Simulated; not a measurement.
# Honeycomb GeSe monolayer in a perpendicular field

Aim: how the honeycomb GeSe monolayer screens a field along its normal, and what the field does to its bands. A positive field points along +c.

Method: plane-wave DFT, PBE-D3(BJ), built-in PAW.

Report form: the programs' logs are mostly left out.

### Step 1. The structure

The cell holds 2 atoms: 1 Se and 1 Ge. Cell: a = 3.670 Å, b = 3.670 Å, c = 33.950 Å, α = 90.0°, β = 90.0°, γ = 120.0°. Vacuum lies along c.

Coordinates:

```cif
data_structure
_symmetry_space_group_name_H-M 'P 1'
_symmetry_Int_Tables_number 1
_cell_length_a 3.6700
_cell_length_b 3.6700
_cell_length_c 33.9500
_cell_angle_alpha 90.000
_cell_angle_beta 90.000
_cell_angle_gamma 120.000
_cell_volume 396.01
loop_
_atom_site_label
_atom_site_type_symbol
_atom_site_fract_x
_atom_site_fract_y
_atom_site_fract_z
_atom_site_occupancy
Se1 Se 0.66667 0.33333 0.47865 1
Ge2 Ge 0.33333 0.66667 0.52135 1
```

### Step 2. Relaxing the slab

The starting cell is a guess, so the in-plane lattice and the atoms are relaxed first, with the slab cut off from its images along the normal.

Contents of input.yaml:

```yaml
crystal:
  lattice:
    - [3.67, 0.0, 0.0]
    - [-1.835, 3.1783132319, 0.0]
    - [0.0, 0.0, 33.9500000013]
  atoms:
    - { symbol: Se, position: [0.6666666667, 0.3333333333, 0.4786450663] }
    - { symbol: Ge, position: [0.3333333333, 0.6666666667, 0.5213549337] }
  periodic: [true, true, false]
kpoints:
  mp_grid: { grid: [12, 12, 1] }
hamiltonian:
  xc: pbe
  dispersion: d3bj
scf:
  occupations: { method: fermi_dirac, width: 0.05 }
  convergence: { dr2_threshold: 1.0e-09 }
relax:
  f_tol: 0.004
  max_steps: 90
  cell: {}
output:
  write_potential: true
  write_density: true
  volumetric_format: npy
```

Run with:

```bash
> dft run input.yaml --threads 2 --pin off --max-ram 3072MiB --backend cpu --events-out ev --progress --plain --runs-dir out
```

Wall time 20 s (2 threads of Intel Xeon Platinum 8559C (Emerald Rapids), shared host); peak memory 0.66 GiB.

Step by step:

```csv
step,energy less that of the first step (eV),largest force component (eV/Å),volume (Å³)
1,0.0000,0.0866,396.01
2,-0.0032,0.0343,392.00
3,-0.0044,0.0514,385.18
4,-0.0047,0.0037,387.00
5*,-0.0046,0.0037,387.00
```

Relaxation steps marked * repeat the geometry before them on a plane-wave basis chosen anew for their cell, so energy and pressure can jump there.

The run keeps the 6 symmetry operations that it works with, so distortions that break them were not tested.

```
cell as run  before  after  change
      a (Å)   3.670  3.628  -1.1 %
      b (Å)   3.670  3.628  -1.1 %
```

Final coordinates:

```cif
data_structure
_symmetry_space_group_name_H-M 'P 1'
_symmetry_Int_Tables_number 1
_cell_length_a 3.6280
_cell_length_b 3.6280
_cell_length_c 33.9500
_cell_angle_alpha 90.000
_cell_angle_beta 90.000
_cell_angle_gamma 120.000
_cell_volume 387.00
loop_
_atom_site_label
_atom_site_type_symbol
_atom_site_fract_x
_atom_site_fract_y
_atom_site_fract_z
_atom_site_occupancy
Se1 Se 0.66667 0.33333 0.47857 1
Ge2 Ge 0.33333 0.66667 0.52143 1
```

This step gave:

| Item | Value |
| --- | --- |
| gap on the k-mesh | 2.288 eV |

The lattice constant a goes from 3.670 to 3.628 Å.

### Step 3. Single point, field 0

A sawtooth potential applies the field, turning back in the middle of the vacuum. With the dipole correction the typed value is the field outside the slab. The induced dipole is small, so the SCF threshold is tight.

The cell differs from the one that the last finished run ended in (c 33.950 → 19.455 Å).

Contents of input.yaml:

```yaml
crystal:
  lattice:
    - [3.6280438696, 0.0, 0.0]
    - [-1.8140219348, 3.1419781571, 0.0]
    - [0.0, 0.0, 19.4549795483]
  atoms:
    - { symbol: Se, position: [0.6666666667, 0.3333333333, 0.4626065002] }
    - { symbol: Ge, position: [0.3333333333, 0.6666666667, 0.5373934998] }
kpoints:
  mp_grid: { grid: [18, 18, 1] }
  band_path:
    path: [[0, 0, 0], [0.5, 0, 0], [0.33333333, 0.33333333, 0], [0, 0, 0]]
    npoints: 16
hamiltonian:
  xc: pbe
  dispersion: d3bj
scf:
  occupations: { method: fermi_dirac, width: 0.02585 }
  convergence: { dr2_threshold: 1.0e-10 }
efield:
  axis: 3
  dipole_correction: true
  ramp_position: 0.97
  ramp_width: 0.06
  amplitude: 0
output:
  dos: { projected: true, e_range: [-6, 5] }
  write_potential: true
  write_density: true
  volumetric_format: npy
  elf: true
```

Run time: 6.6 s. Hardware: 2 threads; peak memory 0.56 GiB; 13 s of CPU time.

This step gave:

```
gap on the k-mesh                  : 2.289 eV
dipole along the normal            : 0.02637 e·Å
gap along the path                 : 2.287 eV
smallest direct gap along the path : 2.549 eV
step between the vacuum levels     : -0.4187 eV
ionisation energy, upper face      : 5.597 eV
electron affinity, upper face      : 3.310 eV
ionisation energy, lower face      : 6.015 eV
gap, the smaller of path and mesh  : 2.287 eV
```

Running mean over a fixed 2.7 Å (it still follows the layers) of the planar mean; the ramp of the sawtooth is left out. Table of electron's electrostatic potential energy less the Fermi level by z:

| z (Å) | electron's electrostatic potential energy less the Fermi level (eV) |
| --- | --- |
| 3.0 | 4.87 |
| 3.5 | 4.87 |
| 4.0 | 4.87 |
| 4.5 | 4.87 |
| 5.0 | 4.87 |
| 5.5 | 4.86 |
| 6.0 | 4.83 |
| 6.5 | 4.68 |
| 7.0 | 4.00 |
| 7.5 | 2.61 |
| 8.0 | 0.974 |
| 8.5 | -0.897 |
| 9.0 | -2.96 |
| 9.5 | -4.75 |
| 10.0 | -4.87 |
| 10.5 | -3.76 |
| 11.0 | -2.17 |
| 11.5 | -0.256 |
| 12.0 | 1.90 |
| 12.5 | 3.56 |
| 13.0 | 4.21 |
| 13.5 | 4.39 |
| 14.0 | 4.44 |
| 14.5 | 4.45 |
| 15.0 | 4.45 |
| 15.5 | 4.46 |
| 16.0 | 4.46 |
| 16.5 | 4.46 |

The density of states has structure finer than the step of the table below, so its rows give means over 0.25 eV, whole bins alone (the curve runs from -6 to 3.13 eV). Peaks (eV: height): -4.180: 6.27, -3.330: 3.08, -2.030: 5.25, -1.230: 10.7, 1.750: 4.29, 1.990: 3.50.

Table of density of states by energy, zero at the Fermi level of the run, which the smearing sets inside the gap; means over each step:

energy (eV), density of states (states/eV a cell) and a bar:
```
    -5.00        0.0 
    -4.75        0.3 ###
    -4.50        0.6 #####
    -4.25        3.1 #########################
    -4.00        2.0 ################
    -3.75        0.8 ######
    -3.50        1.5 ############
    -3.25        1.7 ##############
    -3.00        1.0 ########
    -2.75        1.3 ##########
    -2.50        1.1 #########
    -2.25        0.8 #######
    -2.00        2.9 #######################
    -1.75        1.9 ###############
    -1.50        1.8 ##############
    -1.25        3.7 ##############################
    -1.00        0.0 
    -0.75        0.0 
    -0.50        0.0 
    -0.25        0.0 
     0.00        0.0 
     0.25        0.0 
     0.50        0.0 
     0.75        0.0 
     1.00        0.0 
     1.25        1.0 ########
     1.50        2.1 #################
     1.75        2.8 #######################
     2.00        1.8 ###############
     2.25        0.2 #
     2.50        0.0 
     2.75        0.6 #####
     3.00        2.1 #################
```

Projected DOS per atom over height of the atomic layer and energy from the Fermi level. Layers: Se Ge from below.

Values in states/eV, 22 rows by 2 columns, each cell a mean:
```
0.47 1.08
0.04 0.09
0.36 0.61
0.93 1.48
0.42 0.77
0.00 0.00
0.00 0.00
0.00 0.00
0.00 0.00
0.00 0.00
1.28 0.96
1.04 0.75
1.15 0.94
0.76 0.27
0.82 0.31
1.17 0.46
0.67 0.29
1.75 1.01
0.33 0.20
0.05 0.03
0.00 0.00
0.00 0.00
```
Columns: height of the atomic layer (Å) from 9 to 10.5; rows upwards: energy from the Fermi level (eV) from -5.96 to 3.13.

Electronic bands along the path, in eV, zero at the Fermi level of the run, which the smearing sets inside the gap:

```csv
point,band 12,band 13,band 14,band 15,band 16,band 17,band 18,band 19
Γ,-7.54,-1.47,-1.14,-1.14,1.51,3.58,3.58,4.15
halfway,-7.52,-3.84,-2.00,-1.25,1.39,3.64,4.09,5.02
M,-8.42,-4.08,-2.61,-2.17,1.36,2.65,4.03,5.67
halfway,-8.36,-4.29,-3.31,-2.04,1.76,3.36,3.47,6.25
K,-8.34,-4.84,-3.23,-2.08,1.35,3.44,4.19,7.45
halfway,-7.59,-3.87,-2.87,-1.22,2.03,3.24,4.01,5.38
Γ,-7.54,-1.47,-1.14,-1.14,1.51,3.58,3.58,4.15
```

ELF in the ca plane at fractional y = 0.333, with atoms of Se within 0.2 Å of it. It is the smooth field of the valence electrons, not physical close to the nuclei.

Ten even steps from '0' (0.00) to '9' (0.87), each cell a mean:
```
00000000000000136888887643321100000000000000
00000000000001368998678631000000000000000000
00000000000001479996247641000000000000000000
00000000000001369997457641000000000000000000
00000000000000257999888642211000000000000000
00000000000000024677776544543210000000000000
00000000000000000123344345776420000000000000
00000000000000000001123345787521000000000000
00000000000000001345655445665310000000000000
```
Columns run along c (16.0 Å, from fractional 0.09 to 0.91 of the cell), rows up along a (3.6 Å). Atoms in or near the plane, at fractional coordinates: Se at (0.46, 0.67).

Electrostatic potential energy in the ca plane at fractional y = 0.333, with atoms of Se within 0.2 Å of it. With pseudopotentials it is smooth inside the atoms' cores, unlike the true potential.

Values in eV, 5 rows by 16 columns, each cell a mean:
```
  3   3   3   3   3   3  -4 -14  -5   0   2   3   3   3   3   3
  3   3   3   3   3   3  -9 -11  -9   1   2   3   3   3   3   3
  3   3   3   3   3   3  -5 -15  -6   0   2   3   3   3   3   3
  3   3   3   3   3   3   2  -1  -5  -3   2   3   3   3   3   3
  3   3   3   3   3   3   2  -1  -5  -3   2   3   3   3   3   3
```
Columns run along c (16.0 Å, from fractional 0.09 to 0.91 of the cell; values clipped at the 3rd and 97th percentile), rows up along a (3.6 Å). Atoms in or near the plane, at fractional coordinates: Se at (0.46, 0.67).

Valence density in the ca plane at fractional y = 0.333, with atoms of Se within 0.2 Å of it. It is the smooth field of the valence electrons, not physical close to the nuclei.

Ten steps, logarithmic in the rise over the least value, from '0' (0 e/Å³) to '9' (30 e/Å³), each cell a mean:
```
00000000000000000012221110000000000000000000
00000000000000000125653100000000000000000000
00000000000000000137984100000000000000000000
00000000000000000137973100000000000000000000
00000000000000000123432100000000000000000000
00000000000000000011111110000000000000000000
00000000000000000000011111000000000000000000
00000000000000000000001111000000000000000000
00000000000000000000111111000000000000000000
```
Columns run along c (16.0 Å, from fractional 0.09 to 0.91 of the cell), rows up along a (3.6 Å). Atoms in or near the plane, at fractional coordinates: Se at (0.46, 0.67).

The gap is 2.29 eV, with the valence edge 5.60 eV and the conduction edge 3.31 eV under the upper vacuum level.

### Step 4. Single point, field 0.1 V/Å

Changes to input.yaml since step 3:

```diff
@@ -24,5 +24,4 @@
   ramp_width: 0.06
-  amplitude: 0
+  amplitude: 0.1
 output:
-  dos: { projected: true, e_range: [-6, 5] }
   write_potential: true
@@ -30,2 +29 @@
   volumetric_format: npy
-  elf: true
```

It took 7.2 s on 2 threads; peak memory 0.54 GiB; 14 s of CPU time.

The dipole is 0.0516 e·Å, 0.0252 e·Å from its value without field, and the gap 2.292 eV.

### Step 5. Single point, field -0.1 V/Å

Changes to input.yaml since step 4:

```diff
@@ -24,3 +24,3 @@
   ramp_width: 0.06
-  amplitude: 0.1
+  amplitude: -0.1
 output:
```

It took 7.1 s on 2 threads; peak memory 0.54 GiB; 14 s of CPU time.

The dipole is 0.00113 e·Å, -0.0252 e·Å from its value without field, and the gap 2.282 eV.

### Step 6. Response, atoms held

This step: plane-wave DFT, PBE-D3(BJ), built-in PAW; response to a field along the normal, atoms held.

The dipoles give the slope, and the difference of two potentials shows where the field is screened.

This step gave:

- equivalent conductor thickness p/(ε₀AE): 4.003 Å
- distance between the outer atoms: 1.455 Å

Dipole of the cell against applied field:

```csv
applied field (V/Å),dipole of the cell (e·Å)
-0.1000,0.00113
0.0000,0.0264
0.1000,0.0516
```

Local field over the applied field, running mean. From the potentials at -0.1 and 0.1 V/Å; running mean over 2.5 Å. The local field over applied field by z:

| z (Å) | local field over applied field |
| --- | --- |
| 4.04 | 0.999 |
| 4.32 | 0.999 |
| 4.61 | 0.998 |
| 4.90 | 0.996 |
| 5.33 | 0.990 |
| 5.62 | 0.981 |
| 5.91 | 0.967 |
| 6.20 | 0.943 |
| 6.48 | 0.905 |
| 6.77 | 0.849 |
| 7.06 | 0.772 |
| 7.35 | 0.681 |
| 7.78 | 0.528 |
| 8.07 | 0.421 |
| 8.36 | 0.316 |
| 8.65 | 0.220 |
| 8.93 | 0.141 |
| 9.22 | 0.0829 |
| 9.51 | 0.0499 |
| 9.94 | 0.0400 |
| 10.23 | 0.0605 |
| 10.52 | 0.106 |
| 10.81 | 0.175 |
| 11.10 | 0.261 |
| 11.38 | 0.356 |
| 11.67 | 0.456 |
| 12.11 | 0.606 |
| 12.39 | 0.703 |
| 12.68 | 0.790 |
| 12.97 | 0.859 |
| 13.26 | 0.910 |
| 13.55 | 0.945 |
| 13.83 | 0.967 |
| 14.12 | 0.980 |
| 14.56 | 0.991 |
| 14.84 | 0.995 |
| 15.13 | 0.997 |
| 15.42 | 0.999 |

Electrons, planar mean, per unit field. The induced electron density by z:

```csv
z (Å),induced electron density (e/Å³ per V/Å)
4.04,2.7e-6
4.32,5.2e-6
4.61,9.8e-6
4.90,1.9e-5
5.33,4.8e-5
5.62,8.7e-5
5.91,1.6e-4
6.20,2.8e-4
6.48,4.8e-4
6.77,8.1e-4
7.06,0.00134
7.35,0.00209
7.78,0.00331
8.07,0.00346
8.36,0.00253
8.65,0.00154
8.93,0.00113
9.22,7.6e-4
9.51,3.0e-4
9.94,-5.7e-4
10.23,-6.4e-4
10.52,-7.7e-4
10.81,-5.8e-4
11.10,-0.00170
11.38,-0.00302
11.67,-0.00336
12.11,-0.00256
12.39,-0.00181
12.68,-0.00120
12.97,-7.6e-4
13.26,-4.7e-4
13.55,-2.8e-4
13.83,-1.7e-4
14.12,-9.6e-5
14.56,-4.1e-5
14.84,-2.3e-5
15.13,-1.2e-5
15.42,-6.7e-6
```

The smaller of the gaps on the path and on the k-mesh, counted as 0 under 0.03 eV. Table of gap by applied field:

```csv
applied field (V/Å),gap (eV)
-0.1000,2.28
0.0000,2.29
0.1000,2.29
```

By hand: between -0.1 and 0.1 V/Å the dipole changes by 0.05043 e·Å, a slope of 0.2522 e·Å²/V. A perfect conductor of thickness t has p = ε₀AEt, so t = 180.95 × 0.2522 / 11.399 = 4.00 Å (e/ε₀ = 180.95 V·Å, A in Å²).

The induced dipole is that of a conductor 4.00 Å thick.

### Step 7. Summary of results

- gap without field: 2.29 eV
- ionisation energy, upper face: 5.60 eV
- electron affinity, upper face: 3.31 eV
- step between the vacuum levels: -0.419 eV
- equivalent conductor thickness, atoms held: 4.00 Å

The induced dipole equals that of a perfect conductor 4.00 Å thick, while the outer atoms lie 1.45 Å apart; an out-of-plane ε follows only once a thickness t is chosen, by 1 − 1/ε = 4.00 Å / t. The two faces differ: the vacuum level above lies 0.42 eV lower than the one below. The gap stays within 0.01 eV of 2.29 eV over the fields run, up to 0.1 V/Å in size. Semilocal functionals give gaps that are too small, and excitons are not included. Spin-orbit coupling is left out.

[Logs are printed without paths, hosts, clocks, repeated set-up lines and the standing remarks that a program may print on its own settings, such as how far it seeks lower states.]

[Hosts, paths, dates, database ids (printed as entryN), source tags and the programs' standing remarks are cut or masked in the printed files.]

[Maps of the electrostatic potential energy from the program leave out the sawtooth potential of an applied field or a dipole correction, so their vacuum need not be flat; planar profiles and work functions include it.]

[The density of states shown here was stored with 400 of the rows of the run's finer table, so its peaks can read low, often by over a quarter, or be missed, and its means over a window can be off by a tenth or more.]
